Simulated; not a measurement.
# LaScSeO2 (built on the sites of a database entry of La2SeO2): following an unstable mode

Which phase does LaScSeO2 (built on the sites of a database entry of La2SeO2) fall into along its unstable mode, and how much energy does it gain?

Program: an electronic-structure code. Level of theory: DFT PBEsol, scalar-relativistic, plane waves, PAW. Results are calculated unless marked as measured.

Report form: the programs' logs are mostly left out.

The structure was built from a prototype and need not be the compound's stable phase.

## (1) The starting structure

Symmetry: P3m1, No. 156, trigonal system. The conventional cell has a = 3.846 Å, b = 3.846 Å, c = 6.684 Å, α = 90.00°, β = 90.00°, γ = 120.00°. Nearest to La lie 4 O at 2.34 to 2.36 Å and 3 Se at 3.06 Å. Nearest to Sc lie 4 O at 2.06 to 2.26 Å and 3 Se at 2.85 Å. Nearest to Se lie 3 Sc at 2.85 Å and 3 La at 3.06 Å. O has 3 Sc at 2.26 Å and 1 La at 2.36 Å nearest. O has 1 Sc at 2.06 Å and 3 La at 2.34 Å nearest. Farther neighbours and most contacts between anions are not listed.

## (2) Response at finite wavevector

The cell comes from relaxations at this level that are not shown. Stability and thermal properties need the whole zone. Linear response on a 3×3×2 q mesh gives force constants as far as a supercell of that size would, and the tensors from the zone-centre run are typed in so that the long-range dipole term is interpolated apart.

input.yaml reads:

```yaml
crystal:
  lattice:
    - [3.8458444813, 0.0, 0.0]
    - [-1.9229222406, 3.3305990198, 0.0]
    - [0.0, 0.0, 6.68445211]
  atoms:
    - { symbol: La, position: [0.3333333333, 0.6666666667, 0.2868070165] }
    - { symbol: Sc, position: [0.6666666667, 0.3333333333, 0.7041988796] }
    - { symbol: Se, position: [0.0, 0.0, -0.0278267783] }
    - { symbol: O, position: [0.3333333333, 0.6666666667, 0.6401389481] }
    - { symbol: O, position: [0.6666666667, 0.3333333333, 0.3966819341] }
kpoints:
  mp_grid: { grid: [9, 9, 4] }
hamiltonian:
  xc: pbesol
scf:
  occupations: { method: fixed }
output:
  eigenvalues: true
phonons:
  method: dfpt
  qmesh: [3, 3, 2]
  temperatures: { t_max: 1000, t_step: 50 }
  qpath:
    path:
      - [[0.0, 0.0, 0.0], [0.5, 0.0, 0.0], [0.33333333, 0.33333333, 0.0], [0.0, 0.0, 0.0], [0.0, 0.0, 0.5], [0.5, 0.0, 0.5], [0.33333333, 0.33333333, 0.5], [0.0, 0.0, 0.5]]
      - [[0.5, 0.0, 0.5], [0.5, 0.0, 0.0]]
      - [[0.33333333, 0.33333333, 0.5], [0.33333333, 0.33333333, 0.0]]
    npoints: 10
  non_analytic_term:
    high_frequency_dielectric_tensor: [[6.4536, 0.0, 0.0], [0.0, 6.4536, 0.0], [0.0, 0.0, 6.6361]]
    born_effective_charges:
      - { species: La, tensor: [[3.9226, 0.0, 0.0], [0.0, 3.9226, 0.0], [0.0, 0.0, 4.7552]] }
      - { species: Sc, tensor: [[3.7233, 0.0, 0.0], [0.0, 3.7233, 0.0], [0.0, 0.0, 4.1615]] }
      - { species: Se, tensor: [[-2.1317, 0.0, 0.0], [0.0, -2.1317, 0.0], [0.0, 0.0, -2.486]] }
      - { species: O, tensor: [[-2.69, 0.0, 0.0], [0.0, -2.69, 0.0], [0.0, 0.0, -3.0793]] }
      - { species: O, tensor: [[-2.8242, 0.0, 0.0], [0.0, -2.8242, 0.0], [0.0, 0.0, -3.3515]] }
    source: "zone-centre run at this cell"
```

On the command line:

```console
$ dft run input.yaml --threads 8 --pin off --max-ram 14336MiB --backend cpu --events-out ev --progress --plain --runs-dir out
```

The job ended after 11 min (8 threads of Arm Neoverse N1, shared host; peak memory 1.8 GiB; 86 min of CPU time).

This step gave:

```
gap on the k-mesh                                       : 1.940 eV
volume per atom                                         : 17.12 Å³
sum-rule residual before enforcement                    : 2.31e-4 eV/Å²
lowest frequency on the path                            : -66.90 cm⁻¹
point group                                             : 3m
highest frequency on the path or at a solved wavevector : 596.2 cm⁻¹
highest optical mode at the zone centre (no LO-TO term) : 454.0 cm⁻¹
lowest optical zone-centre mode                         : 124.6 cm⁻¹
lowest mode on the q mesh (acoustic modes at Γ apart)   : -66.9 cm⁻¹
```

Frequencies (cm⁻¹) solved at each irreducible wavevector; negative means imaginary. Frequencies by wavevector, by row:

```tsv
q in reciprocal lattice units	star	mode 1	mode 2	mode 3	mode 4	mode 13	mode 14	mode 15
0 0 0	1	0	0	0	124.6	406.5	437.5	454
0 0 -0.5	1	68.5	68.5	94.4	94.4	404.9	439.5	596.2
0 0.3333 0	6	48.2	92.5	105.6	128.6	409.9	457.8	510.6
0 0.3333 -0.5	6	74.4	75.7	87.5	120.9	409.5	463.2	512.1
0.3333 0.3333 0	2	-47	95	131.6	135.3	428.9	458.8	504.5
0.3333 0.3333 -0.5	2	-66.9	96.6	132.3	144.6	429.3	457.7	502.8
```

Interpolated from a 3×3×2 q mesh, with the LO-TO term (at Γ the limit along the path; where Γ stands inside the path, tables give the limit on arrival). Phonon branches along the path, in cm⁻¹:

```tsv
point	branch 1	branch 2	branch 3	branch 4	branch 12	branch 13	branch 14	branch 15
Γ	0	0	0	125	406	438	454	479
halfway	41	78	114	118	396	407	459	506
M	28	104	104	115	371	414	456	513
halfway	-28	102	111	132	361	422	458	508
K	-47	95	132	135	353	429	459	504
halfway	68	83	92	132	380	415	464	504
Γ	0	0	0	125	406	438	454	479
halfway	42	42	69	113	406	406	440	596
A	68	68	94	94	405	405	440	596
halfway	72	79	89	104	385	407	465	524
L	56	91	91	127	361	414	459	505
halfway	-33	95	110	143	359	422	459	504
H	-67	97	132	145	358	429	458	503
halfway	50	90	103	112	378	411	466	516
A	68	68	94	94	405	405	440	596
jump to L	56	91	91	127	361	414	459	505
halfway	42	97	99	122	366	414	458	509
M	28	104	104	115	371	414	456	513
jump to H	-67	97	132	145	358	429	458	503
halfway	-59	96	132	145	356	429	458	504
K	-47	95	132	135	353	429	459	504
```

Symmetry leaves 6 wavevectors to solve. The lowest mode among them, the acoustic zeros apart, lies at q = (0.333, 0.333, -0.5) and is imaginary, 66.9i cm⁻¹, so the energy falls along it.

## (3) The mode frozen in, largest atomic shift 0 Å

The mode followed lies at q = (0.333, 0.333, 0) with frequency 47.0i cm⁻¹, one of the unstable modes though not the softest. At small amplitude the distorted cell has space group no. 157 by a symmetry search on the positions. The undistorted cell that holds it gives the zero of energy on the same k mesh.

System of this step: LaScSeO2 (built on the sites of a database entry of La2SeO2). Symmetry: P3m1, No. 156, trigonal system. The conventional cell has a = 3.846 Å, b = 3.846 Å, c = 6.684 Å, α = 90.00°, β = 90.00°, γ = 120.00°. La has 4 O at 2.34 to 2.36 Å and 3 Se at 3.06 Å nearest. Sc has 4 O at 2.06 to 2.26 Å and 3 Se at 2.85 Å nearest. Nearest to Se lie 3 Sc at 2.85 Å and 3 La at 3.06 Å. Nearest to O lie 3 Sc at 2.26 Å and 1 La at 2.36 Å. O has 1 Sc at 2.06 Å and 3 La at 2.34 Å nearest. Farther neighbours and most contacts between anions are not listed.

input.yaml reads:

```yaml
crystal:
  lattice:
    - [5.7687667219, 3.3305990198, 0.0]
    - [0.0, 6.6611980396, 0.0]
    - [0.0, 0.0, 6.68445211]
  atoms:
    - { symbol: La, position: [0.0, 0.3333333333, 0.2868070165] }
    - { symbol: La, position: [0.3333333333, 0.6666666667, 0.2868070165] }
    - { symbol: La, position: [0.6666666667, 0.0, 0.2868070165] }
    - { symbol: Sc, position: [0.3333333333, 0.0, 0.7041988796] }
    - { symbol: Sc, position: [0.6666666667, 0.3333333333, 0.7041988796] }
    - { symbol: Sc, position: [1.0, 0.6666666667, 0.7041988796] }
    - { symbol: Se, position: [0.0, 0.0, 0.9721732217] }
    - { symbol: Se, position: [0.3333333333, 0.3333333333, 0.9721732217] }
    - { symbol: Se, position: [0.6666666667, 0.6666666667, 0.9721732217] }
    - { symbol: O, position: [0.0, 0.3333333333, 0.6401389481] }
    - { symbol: O, position: [0.3333333333, 0.6666666667, 0.6401389481] }
    - { symbol: O, position: [0.6666666667, 0.0, 0.6401389481] }
    - { symbol: O, position: [0.3333333333, 0.0, 0.3966819341] }
    - { symbol: O, position: [0.6666666667, 0.3333333333, 0.3966819341] }
    - { symbol: O, position: [1.0, 0.6666666667, 0.3966819341] }
kpoints:
  mp_grid: { grid: [6, 6, 4] }
hamiltonian:
  xc: pbesol
scf:
  occupations: { method: gaussian, width: 0.02 }
output:
  forces: true
  stress: true
  eigenvalues: true
```

The job ended after 13 s (8 threads; peak memory 1.5 GiB).

This step gave:

```
pressure                         : -4.52e-4 GPa
energy from the undistorted cell : 0 meV/atom
```

At this level the gap is 1.94 eV on the k-mesh of the self-consistent run, which can miss the band edges.

## (4) The mode frozen in, largest atomic shift 0.22 Å

The atoms are moved along the unstable eigenvector, the largest shift by 0.22 Å, with the cell fixed.

input.yaml reads:

```yaml
crystal:
  lattice:
    - [5.7687667219, 3.3305990198, 0.0]
    - [0.0, 6.6611980396, 0.0]
    - [0.0, 0.0, 6.68445211]
  atoms:
    - { symbol: La, position: [0.0020342128, 0.3333333089, 0.2868069757] }
    - { symbol: La, position: [0.3333333903, 0.6646324377, 0.2868069757] }
    - { symbol: La, position: [0.6646323232, 0.0020343273, 0.2868070982] }
    - { symbol: Sc, position: [0.3333337365, 0.0216020158, 0.7041990199] }
    - { symbol: Sc, position: [0.6450644785, 0.333333275, 0.7041990199] }
    - { symbol: Sc, position: [1.0216033523, 0.6450647092, 0.7041985989] }
    - { symbol: Se, position: [-1.971e-07, -4.46e-08, 0.9666137957] }
    - { symbol: Se, position: [0.3333334859, 0.3333331808, 0.9832911342] }
    - { symbol: Se, position: [0.6666667112, 0.6666668638, 0.9666139288] }
    - { symbol: O, position: [0.0330265508, 0.3333344156, 0.6401389391] }
    - { symbol: O, position: [0.3333327783, 0.6336398523, 0.6401389391] }
    - { symbol: O, position: [0.6336394729, 0.0330269302, 0.6401389661] }
    - { symbol: O, position: [0.3333330815, -0.0101647147, 0.3966821108] }
    - { symbol: O, position: [0.6768314625, 0.3333334229, 0.3966821108] }
    - { symbol: O, position: [0.9898347185, 0.6768312918, 0.3966815806] }
kpoints:
  mp_grid: { grid: [6, 6, 4] }
hamiltonian:
  xc: pbesol
scf:
  occupations: { method: gaussian, width: 0.02 }
output:
  forces: true
  stress: true
  eigenvalues: true
```

Run time: 13 s. Hardware: 8 threads; peak memory 1.4 GiB; 1.7 min of CPU time.

Numbers from this step:

```
pressure                         : 1.999 GPa
gap on the k-mesh                : 1.918 eV
energy from the undistorted cell : -3.311 meV/atom
```

The energy, extrapolated to zero smearing, is -3.31 meV/atom against the undistorted cell.

The run ends at a pressure of 2.00 GPa, with forces up to 0.20 eV/Å.

## (5) Energy along the mode, all amplitudes (two of the runs are shown above)

An imaginary frequency means negative curvature, so the energy should fall and then rise again as anharmonic terms take over.

Numbers from this step:

| Quantity | Value |
| --- | --- |
| depth at the lowest point sampled | 3.311 meV/atom |
| largest atomic shift at that point | 0.22 Å |

The energy from the parent by largest shift of an atom, one sign:

```tsv
largest shift of an atom, one sign (Å)	energy from the parent (meV/atom)
0.000	0
0.040	-0.106
0.080	-0.548
0.140	-1.82
0.220	-3.31
0.320	0.959
0.450	36.0
```

Displacement at unit largest shift by atom:

```tsv
atom	x (Å)	y (Å)	z (Å)	size
La1	0.05	0.03	0.00	0.06
La2	0.00	-0.06	0.00	0.06
La3	-0.05	0.03	0.00	0.06
Sc4	0.00	0.65	0.00	0.65
Sc5	-0.57	-0.33	0.00	0.65
Sc6	0.57	-0.33	0.00	0.65
Se7	0.00	0.00	-0.17	0.17
Se8	0.00	0.00	0.34	0.34
Se9	0.00	0.00	-0.17	0.17
O10	0.87	0.50	0.00	1.00
O11	0.00	-1.00	0.00	1.00
O12	-0.87	0.50	0.00	1.00
O13	0.00	-0.31	0.00	0.31
O14	0.27	0.15	0.00	0.31
O15	-0.27	0.15	0.00	0.31
```

The lowest of the steps tried is at 0.22 Å, 3.31 meV/atom below the parent; the bottom of the well need not coincide with a step.

## (6) Relaxing from the distorted cell

Starting from the lowest point found, all atoms and the cell are let go, so that strain and other modes of the same symmetry can join in.

input.yaml, as its differences from that of step 4:

```diff
@@ -26,3 +26,3 @@
 scf:
-  occupations: { method: gaussian, width: 0.02 }
+  occupations: { method: fixed }
 output:
@@ -31 +31,6 @@
   eigenvalues: true
+relax:
+  adjacent_minimum: "off"
+  f_tol: 0.002
+  max_steps: 120
+  cell: { stress_tol: 0.03 }
```

Elapsed: 5.4 min, on 8 threads; peak memory 1.7 GiB.

Step by step:

```tsv
step	energy less that of the first step (eV)	largest force component (eV/Å)	pressure (GPa)	volume (Å³)
1	0.0000	0.1998	2.00	256.86
2	-0.0536	0.2853	-1.26	264.98
3	-0.0795	0.2694	-0.87	264.76
4	-0.1157	0.4663	-0.77	266.98
5	-0.1507	0.2459	0.69	270.41
6	-0.1672	0.1713	-0.68	273.00
7	-0.1825	0.1740	0.08	270.87
8	-0.1888	0.0252	0.02	270.70
9	-0.1883	0.0169	-0.07	270.96
10	-0.1888	0.0043	-0.01	270.78
11	-0.1889	0.0018	0.00	270.74
12*	-0.2340	0.0032	0.26	270.74
13	-0.2328	0.0529	0.16	272.31
14	-0.2328	0.0257	-0.18	272.59
15	-0.2339	0.0072	0.01	272.19
16	-0.2339	0.0036	0.01	272.22
17	-0.2339	0.0004	0.00	272.24
18*	-0.2367	0.0004	0.00	272.24
```

Relaxation steps marked * repeat the geometry before them on a plane-wave basis chosen anew for their cell, so energy and pressure can jump there.

The run keeps the 6 symmetry operations that it works with, so distortions that break them were not tested.

```tsv
conventional cell, symmetrised	before	after	change
a (Å)	6.661	6.952	+4.4 %
b (Å)	6.661	6.952	+4.4 %
c (Å)	6.684	6.504	-2.7 %
volume (Å³/atom)	17.12	18.15	+6.0 %
```

The atoms that moved most (Å, as changes of fractional coordinates times the final cell):

```tsv
atom	dx	dy	dz	length
O12	-0.202	0.117	-0.036	0.236
O10	0.202	0.117	-0.036	0.236
O11	0.000	-0.233	-0.036	0.236
Se8	0.000	0.000	0.151	0.151
Sc4	0.000	0.136	0.013	0.137
Sc5	-0.118	-0.068	0.013	0.137
Sc6	0.118	-0.068	0.013	0.137
Se9	0.000	0.000	-0.071	0.071
```

Final coordinates:

```xyz
15
Lattice="6.0206 3.4760 0.0000 0.0000 6.9520 0.0000 0.0000 0.0000 6.5043" Properties=species:S:1:pos:R:3 pbc="T T T"
La    0.0046    2.3200    1.8743
La    2.0069    5.7880    1.8743
La    4.0092    2.3200    1.8743
Sc    2.0069    1.4453    4.5935
Sc    3.7655    4.4913    4.5935
Sc    6.2688    7.9673    4.5935
Se    0.0000    0.0000    6.2160
Se    2.0069    3.4760    6.5470
Se    4.0137    6.9520    6.2160
O     0.4008    2.5487    4.1272
O     2.0069    5.3306    4.1272
O     3.6130    2.5487    4.1272
O     2.0069    1.0328    2.5915
O     4.1227    4.6976    2.5915
O     5.9116    8.1736    2.5915
```

This step gave:

```yaml
pressure: 0.004675 GPa
gap_on_the_k_mesh: 2.403 eV
volume_per_atom: 18.15 Å³
```

The distorted start has space group P31m; the relaxation ends in P31m.

## (7) The phases reached

The phases reached along the modes that were followed are set side by side.

Energies are those of the first relaxation, on the mesh of the frozen mode; space group, volume and gap are those of the last relaxation. Phases, by row:

```tsv
mode frozen in	space group	energy from parent (meV/atom)	volume (Å³/atom)	gap on mesh (eV)	lowest zone-centre optical mode (cm⁻¹)	largest shift (Å)
parent	P3m1	0	17.12	1.94	–	–
q = (0.333, 0.333, 0), 47i cm⁻¹	P31m	-19.09	18.15	2.403	–	0.464
```

## (8) Results

| Item | Value |
| --- | --- |
| unstable mode of the parent | q = (0.333, 0.333, 0), 47i cm⁻¹ |
| depth at the lowest point sampled | 3.31 meV/atom |
| largest atomic shift at that point | 0.22 Å |
| space group reached (within 0.01 Å) | P31m |
| energy gained over the parent (first relaxation, on the mesh of the frozen mode) | 19.1 meV/atom |
| volume per atom, phase reached | 18.1 Å³ |
| gap on the k-mesh, phase reached | 2.40 eV |

What this shows: Along this mode the structure falls into P31m, 19.1 meV/atom below the parent. At the parent's cell the well is 3.311 meV/atom deep on the steps tried, with its lowest point at a shift of 0.22 Å. Relaxing atoms and cell changes the gain by +15.78 meV/atom against the lowest step (energies at zero smearing). Most of the total comes from this relaxation. The modes of the phase reached were not computed on this path. Each path keeps the symmetry of its pattern, so a lower phase may lie along a pattern not tried. The program warns that the interpolation holds no quadrupole term, so branches close to Γ can be off in this crystal. Spin-orbit coupling is left out, which can matter for the heavy elements here. The starting cell was built on a prototype and not taken from a measurement, so the phase need not exist.

[Logs are printed without paths, hosts, clocks, repeated set-up lines and the standing remarks that a program may print on its own settings, such as how far it seeks lower states.]

[Hosts, paths, dates, database ids (printed as entryN), source tags and the programs' standing remarks are cut or masked in the printed files.]
